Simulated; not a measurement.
# Dielectric response of Na2S (110) films, part 5 of 5

Aim: the electronic and static ε of antifluorite Na2S (110) from films of several thicknesses in a field.

Plane-wave DFT, PBE, built-in PAW (the session's first sound run).

So far. Step 22 (The bulk crystal): The gap is 2.49 eV. Step 23 (Band edges against the vacuum, levels PBE): The program warns that the averaged potential varies by 0.07 eV in the slab's middle, which these edges carry as an error.

## Step 24: The bulk with HSE06

This step: plane-wave DFT, HSE06, built-in PAW.

System of this step: antifluorite Na2S. It takes space group Fm-3m (No. 225, cubic). The conventional cell has a = 6.540 Å, b = 6.540 Å, c = 6.540 Å, α = 90.00°, β = 90.00°, γ = 90.00°. S has 8 Na at 2.83 Å nearest. Nearest to Na lie 4 S at 2.83 Å. Farther neighbours and most contacts between anions are not listed.

A hybrid functional removes part of the gap error, and is affordable in the small bulk cell.

The input, input.yaml:

```yaml
crystal:
  lattice:
    - [0.0, 3.27, 3.27]
    - [3.27, 0.0, 3.27]
    - [3.27, 3.27, 0.0]
  atoms:
    - { symbol: S, position: [0.0, 0.0, 0.0] }
    - { symbol: Na, position: [0.25, 0.25, 0.25] }
    - { symbol: Na, position: [0.75, 0.75, 0.75] }
kpoints:
  mp_grid: { grid: [6, 6, 6] }
hamiltonian:
  xc: hse06
scf:
  occupations: { method: fixed }
  convergence: { dr2_threshold: 1.0e-08 }
output:
  eigenvalues: true
checkpoint:
  write: bulk-hse.run
  compress: false
  write_wavefunctions: false
```

On the command line:

```
dft run input.yaml --threads 4 --pin off --max-ram 8192MiB --backend cpu --events-out ev --progress --plain --runs-dir out
```

Numbers of over 12 decimals in the logs are rounded to 6 here.

What it wrote:

```text
[...]
davidson cushion auto → on  (no smearing: the cushion is to keep the highest requested band from converging to the state above it; pin scf.eigensolver.cushion to override)
Crystal: 3 atoms, lattice volume = 69.932 Å³
Basis set: ecut = 420 eV, 1363 PW (Γ)
Bands: 16, of which v1, the nominal top of the filled ones, is band 12 counted from 1 (11 counted from 0)
Symmetry: 48 space group operations
[...]
k-points: 16 of 216
[...]
SCF iter   1: F=—  HF=-3878.140257 eV  |F-HF|=—  |Δ(HF+E_count)|=         —  Δρ=1.17e-3  dr2=2.12e-3  ethr=1.77e-3  ⟨swp⟩=10.3  Hψ=1191  notcnv=0
[...]
SCF iter   2: F=-3878.139891 eV  HF=-3878.139968 eV  |F-HF|=7.78e-5  |Δ(HF+E_count)|=   2.88e-4  Δρ=3.54e-4  dr2=1.19e-4  ethr=4.97e-7  ⟨swp⟩=2.8  Hψ=1390  notcnv=0  defer=5
SCF 1 stopped early in 2 iterations: F = -3878.139891 eV  dr2 = 1.19e-4
[...]
Exchange kernel: α = 0.2500, screened, ω = 0.2079 Å⁻¹, Wigner–Seitz truncation, v(0) = 1046.9058 eV·Å³, q-mesh 6×6×6, nearest image of the exchange supercell L = 27.75 Å, pair-density grid 18×18×18, without the augmentation charges, whose exchange is taken in its separable form by FFT convolution over the k-point mesh (sized by the pseudopotential files, 27×27×27 at the most), smooth part of the exact exchange by density-matrix convolution
Frozen-core exchange: fock
SCF iter   1: F=—  HF=-3879.140139 eV  |F-HF|=—  |Δ(HF+E_count)|=         —  Δρ=5.15e-3  dr2=1.16e-2  ethr=4.98e-6  ⟨swp⟩=5.7  Hψ=1167  notcnv=0
[...]
SCF iter   5: F=-3879.137113 eV  HF=-3879.137114 eV  |F-HF|=7.55e-7  |Δ(HF+E_count)|=   1.98e-5  Δρ=2.85e-5  dr2=1.77e-6  ethr=5.50e-8  ⟨swp⟩=3.5  Hψ=698  notcnv=0
SCF 2 stopped early in 5 iterations: F = -3879.137113 eV  dr2 = 1.77e-6
hybrid outer 1: dexx = +3.474e-3 eV, tail = 1.31e-5 eV
[...]
Frozen-core exchange: fock
SCF iter   1: F=—  HF=-3879.136985 eV  |F-HF|=—  |Δ(HF+E_count)|=         —  Δρ=5.28e-5  dr2=1.07e-6  ethr=2.73e-7  ⟨swp⟩=2.0  Hψ=576  notcnv=0
[...]
SCF iter   4: F=-3879.136984 eV  HF=-3879.136984 eV  |F-HF|=1.59e-9  |Δ(HF+E_count)|=   5.01e-9  Δρ=3.10e-6  dr2=2.15e-9  ethr=7.46e-11  ⟨swp⟩=3.0  Hψ=759  notcnv=0
SCF 3 converged in 4 iterations: F = -3879.136984 eV  dr2 = 2.15e-9
hybrid outer 2: dexx = +1.565e-7 eV, tail = 1.07e-8 eV, Δε = 2.70e-3 eV (about 1.12e-4 eV left of the loop's levels)
hybrid SCF converged: 2 outer / 9 inner (+2 warm-up), last move |dexx| = 1.57e-7 eV, tail = 1.07e-8 eV
[...]
Free energy (F): -3879.136984 eV
Frozen-core exchange: fock
[...]
Internal energy: -3879.136984 eV  (E = F + TS)
E sigma→0 (E₀):  -3879.136984 eV
Fermi energy:    1.316753 eV
[...]
--- Band table (eV; the first three rows and the last of 16) ---
  k-point 0: bands = [... 8 lower, -9.8709, 1.3168, 1.3168, 1.3168, 4.7933, 10.2252, 10.2252, 10.2252]
  k-point 1: bands = [... 8 lower, -9.8060, 0.7298, 1.2783, 1.2783, 5.5597, 9.8569, 10.3216, 10.3216]
  k-point 2: bands = [... 8 lower, -9.6713, -0.1007, 1.2045, 1.2045, 6.7250, 9.2080, 9.8335, 9.8335]
  k-point 15: bands = [... 8 lower, -9.5160, -0.0201, 0.5053, 0.7239, 6.7676, 9.1100, 10.3254, 10.4292]
```

Run time: 6.8 s. Hardware: 4 threads of Arm Neoverse V1, shared host; peak memory 1.7 GiB.

Numbers from this step:

| Item | Value |
| --- | --- |
| gap on the k-mesh | 3.477 eV |

The gap is 3.48 eV.

## Step 25: Band edges against the vacuum, levels HSE06

This step: plane-wave DFT, PBE, built-in PAW; band edges against the vacuum, bulk levels by HSE06.

System of this step: Na2S (110), 9 units. The cell holds 27 atoms: 9 S and 18 Na. Cell: a = 4.624 Å, b = 6.540 Å, c = 36.498 Å, α = 90.0°, β = 90.0°, γ = 90.0°. It derives from Na2S (antifluorite Na2S). Vacuum lies along c.

The same line-up with the hybrid's levels.

The input, align.yaml:

```yaml
surface:
  bulk: { run: bulk.run, levels_from: { run: bulk-hse.run } }
  slab: { run: rel9.run, axis: 3 }
  face: plus
  period: 2.31224
```

On the command line:

```
dft align-bands align.yaml -- --threads 4 --pin off
```

What it wrote:

```text
plus face
ionisation energy 5.495 eV
electron affinity 2.018 eV
  bulk: levels by hse06 on the potential of pbe; from 17.09 to 19.41 Å its average varies by 0.0697 eV and climbs by -0.0000; the bulk's density to 0.72 % (its layers are strained against the bulk's: take a thicker slab or side, or run the bulk at their strain); the bulk's run parts from the cell's at basis.xc_grid, basis.xc_grid of the levels' run
  vacuum: slopes by 0.0000 eV/Å; line-up 5.0196 eV
  of the bulk's run: of the levels' run: its band edges are its mesh's, and a band can turn off it. A run with kpoints.band_path: { path: [VBM, CBM], npoints: 1 } finds the zone's; its band edges are of a coarser mesh than the slab's or the interface's, whose density can shift them: a run under levels_from is taken as it is
[...]
```

Elapsed: 0.08 s, on 4 threads.

Numbers from this step:

- ionisation energy: 5.495 eV
- electron affinity: 2.018 eV

Check by hand: ionisation energy less affinity, 5.49 − (2.02) = 3.48 eV, is the bulk gap at this level.

The program warns that the averaged potential varies by 0.07 eV in the slab's middle, which these edges carry as an error.

## Step 26: Varying the input

This step: plane-wave DFT, PBE, built-in PAW.

System of this step: Na2S (110), 4 units. The cell holds 12 atoms: 4 S and 8 Na. Cell: a = 4.624 Å, b = 6.540 Å, c = 24.937 Å, α = 90.0°, β = 90.0°, γ = 90.0°. It derives from Na2S (antifluorite Na2S). Vacuum lies along c.

An input spoilt on purpose, to show how the run answers: it repeats the earlier run at 0.1 V/Å, 4 units with efield.ramp_width from 0.1242 to 0.9, and scf.max_iter set to 50.

The input, input.yaml:

```yaml
crystal:
  lattice:
    - [4.62447835, 0.0, 0.0]
    - [0.0, 6.54, 0.0]
    - [0.0, 0.0, 24.9367175234]
  atoms:
    - { symbol: S, position: [0.5, 0.5, 0.3642367846] }
    - { symbol: Na, position: [0.0, 0.7288072622, 0.3628628073] }
    - { symbol: Na, position: [0.0, 0.2711927378, 0.3628628073] }
    - { symbol: S, position: [0.0, 0.0, 0.4501662808] }
    - { symbol: Na, position: [0.5, 0.2506577642, 0.454140252] }
    - { symbol: Na, position: [0.5, 0.7493422358, 0.454140252] }
    - { symbol: S, position: [0.5, 0.5, 0.549833719] }
    - { symbol: Na, position: [0.0, 0.7506577646, 0.5458597483] }
    - { symbol: Na, position: [0.0, 0.2493422354, 0.5458597483] }
    - { symbol: S, position: [0.0, 0.0, 0.6357632156] }
    - { symbol: Na, position: [0.5, 0.2288072621, 0.6371371924] }
    - { symbol: Na, position: [0.5, 0.7711927379, 0.6371371924] }
kpoints:
  mp_grid: { grid: [6, 4, 1] }
hamiltonian:
  xc: pbe
scf:
  occupations: { method: fixed }
  convergence: { dr2_threshold: 1.0e-10 }
  max_iter: 50
efield:
  axis: 3
  dipole_correction: true
  ramp_position: 0.9379
  ramp_width: 0.9
  amplitude: 0.1
output:
  write_potential: true
  write_density: true
  volumetric_format: npy
```

On the command line:

```
dft run input.yaml --threads 4 --pin off --max-ram 8192MiB --backend cpu --events-out ev --progress --plain --runs-dir out
```

What it wrote:

```text
Engine: dft, aarch64-unknown-linux-gnu
Pseudopotentials: kind: paw
Pseudopotential: S, paw, valence charge 6, recommended cutoff 420 eV (normal), S.paw
Pseudopotential: Na, paw, valence charge 9, recommended cutoff 420 eV (normal), Na.paw
Functional definition: PBE
  parameter kappa = 0.804
  parameter beta = 0.066725
  exchange = pbe_x(kappa = kappa, mu = beta*pi^2/3)
  correlation = pbe_c(beta = beta)
Crystal: 12 atoms, lattice volume = 754.188 Å³
Basis set: ecut = 420 eV, 14745 PW (Γ)
Bands: 60, of which v1, the nominal top of the filled ones, is band 48 counted from 1 (47 counted from 0)
Symmetry: 4 space group operations
k-points: 12 of 24
Non-local potential: S, projectors of the file, l = 0: 2, l = 1: 2, l = 2: 2
Non-local potential: Na, projectors of the file, l = 0: 3, l = 1: 2, l = 2: 1
PAW form: soft (Blöchl's): semilocal exchange-correlation on the pseudo side does not see the compensation charge
PAW one-centre angular grid: S, 110 points (default); XC on 64 Gauss nodes
PAW one-centre angular grid: Na, 110 points (default); XC on 64 Gauss nodes
Initial density: superposition of atomic densities (neutral atoms: chi_scale 0, normalization atom, screened)
Initial wavefunctions: pseudopotential atomic-orbital guess
Functional: x = pbe(κ = 0.804, μ = 0.219515), c = pbe(β = 0.066725)
Error: efield: ion 0 (S) at fractional coordinate 0.3642 along the field axis lies inside the sawtooth ramp with 2 of the planes that the density is read on at each end, [0.9268, 0.8490] — the ramp must sit in vacuum (an ion there feels the fictitious reversed slope); set or move the ramp (efield.ramp_position / ramp_width) or move the geometry
```

It took 0.22 s on 4 threads; peak memory 0.67 GiB.

The input was rejected at the start.

The program's message: “Error: efield: ion 0 (S) at fractional coordinate 0.3642 along the field axis lies inside the sawtooth ramp with 2 of the planes that the density is read on at each end, [0.9268, 0.8490] — the ramp mu …”

The fault put into the input: a ramp so wide that it reaches the atoms.

## Step 27: A changed input: efield.amplitude = 0.05

Another changed input: it repeats the earlier run at 0.1 V/Å, 4 units with efield.amplitude from 0.1 to 0.05.

input.yaml: that of step 26 with these lines changed.

```diff
@@ -25,3 +25,2 @@
   convergence: { dr2_threshold: 1.0e-10 }
-  max_iter: 50
 efield:
@@ -30,4 +29,4 @@
   ramp_position: 0.9379
-  ramp_width: 0.9
-  amplitude: 0.1
+  ramp_width: 0.1242
+  amplitude: 0.05
 output:
```

What it wrote:

```text
[...]
Crystal: 12 atoms, lattice volume = 754.188 Å³
Basis set: ecut = 420 eV, 14745 PW (Γ)
Bands: 60, of which v1, the nominal top of the filled ones, is band 48 counted from 1 (47 counted from 0)
Symmetry: 4 space group operations
k-points: 12 of 24
[...]
SCF iter   1: F=—  HF=-15516.253340 eV  |F-HF|=—  |Δ(HF+E_count)|=         —  Δρ=2.53e-2  dr2=1.52e1  ethr=3.10e-3  p=0.081 e·Å  D=1.93e-2 V/Å  ΔV_dip=-0.48 eV  dr2_dipole=5.98e-4  V_vac-E_F(+/−)=9.26/8.68 eV  ⟨swp⟩=5.5  Hψ=2601  notcnv=0  defer=119
[...]
SCF iter  13: F=-15511.123153 eV  HF=-15511.123153 eV  |F-HF|=6.91e-11  |Δ(HF+E_count)|=  6.08e-10  Δρ=6.46e-8  dr2=2.40e-11  ethr=1.00e-12  p=0.062 e·Å  D=1.49e-2 V/Å  ΔV_dip=-0.37 eV  dr2_dipole=3.81e-16  V_vac-E_F(+/−)=4.85/4.16 eV  ⟨swp⟩=18.1  Hψ=3234  notcnv=0
SCF 1 converged in 13 iterations: F = -15511.123153 eV  dr2 = 2.40e-11
[...]
SCF converged after 13 iterations
[...]
Free energy (F): -15511.123153 eV
[...]
Internal energy: -15511.123153 eV  (E = F + TS)
E sigma→0 (E₀):  -15511.123153 eV
Fermi energy:    -1.978751 eV
Dipole field:    D = 0.014906 V/Å  (p = 0.062129 e·Å, saw-weighted, corrected)
Work function:   not extracted (applied field tilts the vacuum); planar V_es + V_field profile in the machine report
[...]
--- Band table (eV; the first three rows and the last of 12) ---
  k-point 0: bands = [... 44 lower, -2.2118, -2.1345, -2.1099, -2.0528, 0.2436, 0.8488, 1.9286, 1.9970, ... 8 higher]
  k-point 1: bands = [... 44 lower, -2.1690, -2.1292, -2.0861, -2.0800, 0.7377, 1.1057, 2.0278, 2.1160, ... 8 higher]
  k-point 2: bands = [... 44 lower, -2.2021, -2.1450, -2.1107, -2.0642, 1.4308, 1.5683, 1.9410, 2.0564, ... 8 higher]
  k-point 11: bands = [... 44 lower, -2.2121, -2.1372, -2.1118, -2.0265, 2.0009, 2.1183, 2.7960, 2.8218, ... 8 higher]
```

It took 16 s on 4 threads; peak memory 1.5 GiB; 63 s of CPU time.

This step gave:

```
gap on the k-mesh       : 2.222 eV
dipole along the normal : 0.06213 e·Å
```

```
                     quantity  this run  earlier run  difference
dipole along the normal (e·Å)   0.06213       0.1243      -0.062
       gap on the k-mesh (eV)     2.222        2.161       0.062
```

The applied field differs between the two, so the dipoles differ in any case.

Besides the dipole, what moves beyond 0.01 in its unit (for the dipole 0.5 % and 5e-5 e·Å): gap on the k-mesh (+0.0617 eV).

## Step 28: Results

```
electronic ε from the thickness series : 3.49
static ε from the thickness series     : 7.41
local electronic ε, middle of 9 units  : 3.48
ionisation energy, levels by PBE       : 4.78 eV
electron affinity, levels by PBE       : 2.29 eV
ionisation energy, levels by HSE06     : 5.49 eV
electron affinity, levels by HSE06     : 2.02 eV
```

The films give an electronic ε of 3.49 and a static ε of 7.41. The slope of the series and the field inside the thickest film give 3.49 and 3.48, in agreement. Ions raise ε from 3.49 to 7.41. The static value rests on two thicknesses alone. HSE06 levels deepen the valence edge by 0.72 eV on the same PBE surface dipole. The alignment warns that the averaged potential still varies by 0.07 eV in the slab's middle, which the band edges carry as an error. The in-plane lattice constants are held at typed bulk values. Semilocal functionals tend to overestimate the electronic ε a little.

[Logs are printed without paths, hosts, clocks, repeated set-up lines and the standing remarks that a program may print on its own settings, such as how far it seeks lower states.]

[Hosts, paths, dates, database ids (printed as entryN), source tags and the programs' standing remarks are cut or masked in the printed files.]

[Maps of the electrostatic potential energy from the program leave out the sawtooth potential of an applied field or a dipole correction, so their vacuum need not be flat; planar profiles and work functions include it.]
